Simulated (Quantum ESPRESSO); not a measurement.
**Collinear magnetic orders of two Mn on Si sites of Si, 3.84 Å apart with Quantum ESPRESSO**

Does two Mn on Si sites of Si, 3.84 Å apart prefer parallel or opposed moments?

Method: PBE; plane waves with GBRV 1.5 PBE potentials, no spin-orbit coupling, in Quantum ESPRESSO 7.5.

## Step 1: Starting point

The cell holds 16 atoms: 2 Mn and 14 Si. Cell: a = 7.681 Å, b = 7.681 Å, c = 7.681 Å, α = 60.0°, β = 60.0°, γ = 60.0°. It derives from Si.

The lattice constants of the host were typed from memory of published values.

## Step 2: Start 1: ferro ++

The signs are those of the starting moments on the seeded atoms, the atoms that are given a moment.

pw.in reads:

```
&CONTROL
  calculation = 'scf'
  prefix = 'pwscf'
  outdir = './tmp'
  pseudo_dir = './pseudo'
  disk_io = 'nowf'
/
&SYSTEM
  ibrav = 0
  celldm(1) = 8
  nat = 16
  ntyp = 2
  ecutwfc = 40
  ecutrho = 280
  nbnd = 65
  occupations = 'smearing'
  smearing = 'fd'
  degauss = 0.00367493
  nspin = 2
  starting_magnetization(1) = 0.3333
  starting_magnetization(2) = 0
/
&ELECTRONS
  conv_thr = 3.2d-08
  electron_maxstep = 150
  mixing_beta = 0.3
/
ATOMIC_SPECIES
Mn     54.9380 mn_pbe_v1.5.uspp.F.UPF
Si     28.0850 si_pbe_v1.uspp.F.UPF
CELL_PARAMETERS alat
   0.0000000000000    1.2828878228553    1.2828878228553
   1.2828878228553    0.0000000000000    1.2828878228553
   1.2828878228553    1.2828878228553    0.0000000000000
ATOMIC_POSITIONS crystal
Mn      0.0000000000    0.0000000000    0.0000000000
Si      0.1250000000    0.1250000000    0.1250000000
Mn      0.0000000000    0.0000000000    0.5000000000
Si      0.1250000000    0.1250000000    0.6250000000
Si      0.0000000000    0.5000000000    0.0000000000
Si      0.1250000000    0.6250000000    0.1250000000
Si      0.0000000000    0.5000000000    0.5000000000
Si      0.1250000000    0.6250000000    0.6250000000
Si      0.5000000000    0.0000000000    0.0000000000
Si      0.6250000000    0.1250000000    0.1250000000
Si      0.5000000000    0.0000000000    0.5000000000
Si      0.6250000000    0.1250000000    0.6250000000
Si      0.5000000000    0.5000000000    0.0000000000
Si      0.6250000000    0.6250000000    0.1250000000
Si      0.5000000000    0.5000000000    0.5000000000
Si      0.6250000000    0.6250000000    0.6250000000
K_POINTS automatic
4 4 4 0 0 0
```

Run with:

```sh
$ OMP_NUM_THREADS=1 mpirun -n 4 pw.x -nk 4 -in pw.in > pw.out
```

The log of the run:

```text
Program PWSCF v.7.5 starts

     Found identity + ( -0.0000  0.0000 -0.5000) symmetry
     This is a supercell, fractional translations are disabled
     Message from routine setup:
     using ibrav=0 with symmetry is DISCOURAGED, use correct ibrav instead

     K-points division:     npool     =       4
     Subspace diagonalization in iterative solution of the eigenvalue problem:

     G-vector sticks info
     --------------------
     sticks:   dense  smooth     PW     G-vecs:    dense   smooth      PW
     Sum        4069    2335    649               171471    74129   10849

     Using Slab Decomposition

     bravais-lattice index     =            0
     lattice parameter (alat)  =       8.0000  a.u.
     unit-cell volume          =    2162.0514 (a.u.)^3
     number of atoms/cell      =           16
     number of atomic types    =            2
     number of electrons       =        86.00
     number of Kohn-Sham states=           65
     kinetic-energy cutoff     =      40.0000  Ry
     charge density cutoff     =     280.0000  Ry
     scf convergence threshold =      3.2E-08
     mixing beta               =       0.3000
     number of iterations used =            8  plain     mixing
     Exchange-correlation= SLA  PW   PBE  PBE
                           (   1   4   3   4   0   0   0)

     celldm(1)=   8.000000  celldm(2)=   0.000000  celldm(3)=   0.000000
     celldm(4)=   0.000000  celldm(5)=   0.000000  celldm(6)=   0.000000

     crystal axes: (cart. coord. in units of alat)
               a(1) = (   0.000000   1.282888   1.282888 )
               a(2) = (   1.282888   0.000000   1.282888 )
               a(3) = (   1.282888   1.282888   0.000000 )

     reciprocal axes: (cart. coord. in units 2 pi/alat)
               b(1) = ( -0.389746  0.389746  0.389746 )
               b(2) = (  0.389746 -0.389746  0.389746 )
               b(3) = (  0.389746  0.389746 -0.389746 )

     PseudoPot. # 1 for Mn read from file:
     mn_pbe_v1.5.uspp.F.UPF
     Pseudo is Ultrasoft + core correction, Zval = 15.0
     Generated by new atomic code, or converted to UPF format
     Using radial grid of  859 points,  6 beta functions with:
                l(1) =   0
                l(2) =   0
                l(3) =   1
                l(4) =   1
                l(5) =   2
                l(6) =   2
     Q(r) pseudized with  8 coefficients,  rinner =    0.950   0.950   0.950
                                                       0.950   0.950

     PseudoPot. # 2 for Si read from file:
     si_pbe_v1.uspp.F.UPF
     Pseudo is Ultrasoft + core correction, Zval =  4.0
     Generated by new atomic code, or converted to UPF format
     Using radial grid of  899 points,  6 beta functions with:
                l(1) =   0
                l(2) =   0
                l(3) =   1
                l(4) =   1
                l(5) =   2
                l(6) =   2
     Q(r) pseudized with  8 coefficients,  rinner =    0.900   0.900   0.900
                                                       0.900   0.900

     atomic species   valence    mass     pseudopotential
     Mn               15.00    54.93800     Mn( 1.00)
     Si                4.00    28.08500     Si( 1.00)

     Starting magnetic structure
     atomic species   magnetization
     Mn              0.333
     Si              0.000

      4 Sym. Ops. (no inversion) found

   Cartesian axes

     site n.     atom                  positions (alat units)
         1        Mn     tau(   1) = (   0.0000000   0.0000000   0.0000000  )
         2        Si     tau(   2) = (   0.3207220   0.3207220   0.3207220  )
         3        Mn     tau(   3) = (   0.6414439   0.6414439   0.0000000  )
         4        Si     tau(   4) = (   0.9621659   0.9621659   0.3207220  )
         5        Si     tau(   5) = (   0.6414439   0.0000000   0.6414439  )
         6        Si     tau(   6) = (   0.9621659   0.3207220   0.9621659  )
         7        Si     tau(   7) = (   1.2828878   0.6414439   0.6414439  )
         8        Si     tau(   8) = (   1.6036098   0.9621659   0.9621659  )
         9        Si     tau(   9) = (   0.0000000   0.6414439   0.6414439  )
        10        Si     tau(  10) = (   0.3207220   0.9621659   0.9621659  )
        11        Si     tau(  11) = (   0.6414439   1.2828878   0.6414439  )
        12        Si     tau(  12) = (   0.9621659   1.6036098   0.9621659  )
        13        Si     tau(  13) = (   0.6414439   0.6414439   1.2828878  )
        14        Si     tau(  14) = (   0.9621659   0.9621659   1.6036098  )
        15        Si     tau(  15) = (   1.2828878   1.2828878   1.2828878  )
        16        Si     tau(  16) = (   1.6036098   1.6036098   1.6036098  )

     number of k points=    18  Fermi-Dirac smearing, width (Ry)=  0.0037
                       cart. coord. in units 2pi/alat
        k(    1) = (   0.0000000   0.0000000   0.0000000), wk =   0.0156250
        k(    2) = (   0.0974364   0.0974364  -0.0974364), wk =   0.0625000
        k(    3) = (  -0.1948728  -0.1948728   0.1948728), wk =   0.0312500
        k(    4) = (   0.1948728   0.0000000   0.0000000), wk =   0.0625000
        k(    5) = (  -0.0974364  -0.2923093   0.2923093), wk =   0.1250000
        [... 13 further k-points ...]

     Dense  grid:   171471 G-vectors     FFT dimensions: (  80,  80,  80)

     Smooth grid:    74129 G-vectors     FFT dimensions: (  60,  60,  60)

     Check: negative core charge=   -0.000010
     Generating pointlists ...
     new r_m :   0.2291 (alat units)  1.8332 (a.u.) for type    1
     new r_m :   0.2291 (alat units)  1.8332 (a.u.) for type    2

     Initial potential from superposition of free atoms

     starting charge      84.9904, renormalised to      86.0000
     Starting wfcs are   82 randomized atomic wfcs

     Self-consistent Calculation

     iteration #  1     ecut=    40.00 Ry     beta= 0.30
     Davidson diagonalization with overlap
     ethr =  1.00E-02,  avg # of iterations =  3.8

     Threshold (ethr) on eigenvalues was too large:
     Diagonalizing with lowered threshold

     Davidson diagonalization with overlap
     ethr =  9.80E-04,  avg # of iterations =  1.3

     total energy              =    -556.31361834 Ry
     estimated scf accuracy    <       0.91430952 Ry

     total magnetization       =     6.24 Bohr mag/cell
     absolute magnetization    =     8.10 Bohr mag/cell

     iteration #  2     ecut=    40.00 Ry     beta= 0.30
     Davidson diagonalization with overlap
     ethr =  1.06E-03,  avg # of iterations =  2.0

     total energy              =    -556.33514804 Ry
     estimated scf accuracy    <       0.83358330 Ry

     total magnetization       =     5.94 Bohr mag/cell
     absolute magnetization    =     7.44 Bohr mag/cell

     iteration #  3     ecut=    40.00 Ry     beta= 0.30
     Davidson diagonalization with overlap
     ethr =  9.69E-04,  avg # of iterations =  1.3

     total energy              =    -556.44566707 Ry
     estimated scf accuracy    <       0.26641089 Ry

     total magnetization       =     6.02 Bohr mag/cell
     absolute magnetization    =     8.00 Bohr mag/cell

     [... further iterations left out ...]

     iteration # 11     ecut=    40.00 Ry     beta= 0.30
     Davidson diagonalization with overlap
     ethr =  7.20E-08,  avg # of iterations =  1.6

     total energy              =    -556.47947808 Ry
     estimated scf accuracy    <       0.00000244 Ry

     total magnetization       =     5.82 Bohr mag/cell
     absolute magnetization    =     7.34 Bohr mag/cell

     iteration # 12     ecut=    40.00 Ry     beta= 0.30
     Davidson diagonalization with overlap
     ethr =  2.84E-09,  avg # of iterations =  4.0

     total energy              =    -556.47948047 Ry
     estimated scf accuracy    <       0.00000055 Ry

     total magnetization       =     5.82 Bohr mag/cell
     absolute magnetization    =     7.33 Bohr mag/cell

     iteration # 13     ecut=    40.00 Ry     beta= 0.30
     Davidson diagonalization with overlap
     ethr =  6.41E-10,  avg # of iterations =  3.5

     total energy              =    -556.47948160 Ry
     estimated scf accuracy    <       0.00000015 Ry

     total magnetization       =     5.81 Bohr mag/cell
     absolute magnetization    =     7.33 Bohr mag/cell

     iteration # 14     ecut=    40.00 Ry     beta= 0.30
     Davidson diagonalization with overlap
     ethr =  1.78E-10,  avg # of iterations =  2.0

     Magnetic moment per site  (integrated on atomic sphere of radius R)
     atom   1 (R=0.229)  charge= 12.9910  magn=  2.8257
     atom   2 (R=0.229)  charge=  1.8378  magn= -0.1070
     atom   3 (R=0.229)  charge= 12.9910  magn=  2.8257
     atom   4 (R=0.229)  charge=  1.8378  magn= -0.1070
     atom   5 (R=0.229)  charge=  1.8136  magn=  0.0210
     atom   6 (R=0.229)  charge=  1.8298  magn= -0.0643
     atom   7 (R=0.229)  charge=  1.8136  magn=  0.0210
     atom   8 (R=0.229)  charge=  1.8298  magn= -0.0643
     atom   9 (R=0.229)  charge=  1.8136  magn=  0.0210
     atom  10 (R=0.229)  charge=  1.8298  magn= -0.0643
     atom  11 (R=0.229)  charge=  1.8136  magn=  0.0210
     atom  12 (R=0.229)  charge=  1.8298  magn= -0.0643
     atom  13 (R=0.229)  charge=  1.8176  magn=  0.0068
     atom  14 (R=0.229)  charge=  1.8233  magn= -0.0037
     atom  15 (R=0.229)  charge=  1.8176  magn=  0.0068
     atom  16 (R=0.229)  charge=  1.8233  magn= -0.0037

     End of self-consistent calculation

     [... lines left out ...]
     the Fermi energy is     6.4873 ev

!    total energy              =    -556.47948191 Ry
     estimated scf accuracy    <       0.00000002 Ry
     smearing contrib. (-TS)   =      -0.00234550 Ry
     internal energy E=F+TS    =    -556.47713641 Ry

     The total energy is F=E-TS. E is the sum of the following terms:
     one-electron contribution =    -372.38869826 Ry
     hartree contribution      =     216.92417132 Ry
     xc contribution           =    -113.34617063 Ry
     ewald contribution        =    -287.66643883 Ry

     total magnetization       =     5.81 Bohr mag/cell
     absolute magnetization    =     7.32 Bohr mag/cell

     convergence has been achieved in  14 iterations

=------------------------------------------------------------------------------=
   JOB DONE.
=------------------------------------------------------------------------------=
```

The job ended after 4.4 min (4 MPI ranks of Intel Xeon Platinum 8488C (Sapphire Rapids), shared host; peak memory 1.7 GiB).

Spin moment in the atom's sphere by atom:

```csv
atom,spin moment in the atom's sphere (μB)
Mn1,2.83
Si2,-0.11
Mn3,2.83
Si4,-0.11
Si5,0.02
Si6,-0.06
Si7,0.02
Si8,-0.06
Si9,0.02
Si10,-0.06
Si11,0.02
Si12,-0.06
Si13,0.01
Si14,0.00
Si15,0.01
Si16,0.00
```

This step gave:

| Item | Value |
| --- | --- |
| smearing term TS | 0.03191 eV |
| magnetization | 5.815 μB |
| absolute magnetization | 7.325 μB |
| final state | ferromagnetic |

Spin density in the ac plane at fractional y = 0.000, with atoms of Mn and Si within 0.2 Å of it.

Ten even steps from '_' (0.0 e/Å³) to '@' (4.4 e/Å³), each cell a mean:
```
%%==..__________________________________--
::::______________________________________
__________________________________________
__________________________________________
__________________________________________
__________________________________________
__________________________________________
__________________________________________
..____________________________________..::
**..__________________________________::##
@@==__________________________________..**
==--..__________________________________..
__..______________________________________
__________________________________________
__________________________________________
__________________________________________
__________________________________________
__________________________________________
________________________________________..
--____________________________________::==
@@--__________________________________..%%
```
Columns run along a (7.7 Å), rows up along c (7.7 Å). Atoms in or near the plane, at fractional coordinates: Mn at (0.00, 0.00), Mn at (0.00, 0.50), Si at (0.50, 0.00), Si at (0.50, 0.50).

Valence density in the ac plane at fractional y = 0.000, with atoms of Mn and Si within 0.2 Å of it. It is the smooth field of the valence electrons, not physical close to the nuclei.

Ten steps, logarithmic in the rise over the least value, from '_' (0 e/Å³) to '@' (17 e/Å³), each cell a mean:
```
@@@@++::..____......::::..::..______..==%%
####==::________....::..::::..________..==
------..__________..::::::::..__________..
..::::....__________..::::::..____________
..::::::..__________....::::::..__________
..::::::::....______....::::::....________
..::::::::::............::::::::..........
::::::::::::::::::::::::::::::::::::::----
**--::::::::::::::....::::::::::::::--**##
@@**--::......::::..--..::::......::--##@@
@@@@++..........::..==--..::........::**@@
@@%%++::________..::..........______..::**
==++--..__________..::::::::..________..::
::::::..____________..::::::..__________..
..::::::..__________....::::....__________
..::::::....________....::::::..__________
..::::::::..............::::::::....____..
..::::::::::::........::::::::::::....::::
==::::::::::::::::::::::::::::::::::--==++
%%++::::..::::::::....::::::::..::::--##@@
@@%%==........::::..++::::::........--##@@
```
Columns run along a (7.7 Å), rows up along c (7.7 Å). Atoms in or near the plane, at fractional coordinates: Mn at (0.00, 0.00), Mn at (0.00, 0.50), Si at (0.50, 0.00), Si at (0.50, 0.50).

(Part 1 of 2 ends here.)

[Logs and program files are shortened in this print: banners, set-up blocks, solver, clock and traceback lines can be left out without a mark of their own.]

[Logs are printed without paths, hosts, clocks, repeated set-up lines and the standing remarks that a program may print on its own settings, such as how far it seeks lower states.]

[Hosts, paths, dates, database ids (printed as entryN), source tags and the programs' standing remarks are cut or masked in the printed files.]

[Where a cell is said to come from a database of computed structures, the database is the Materials Project.]
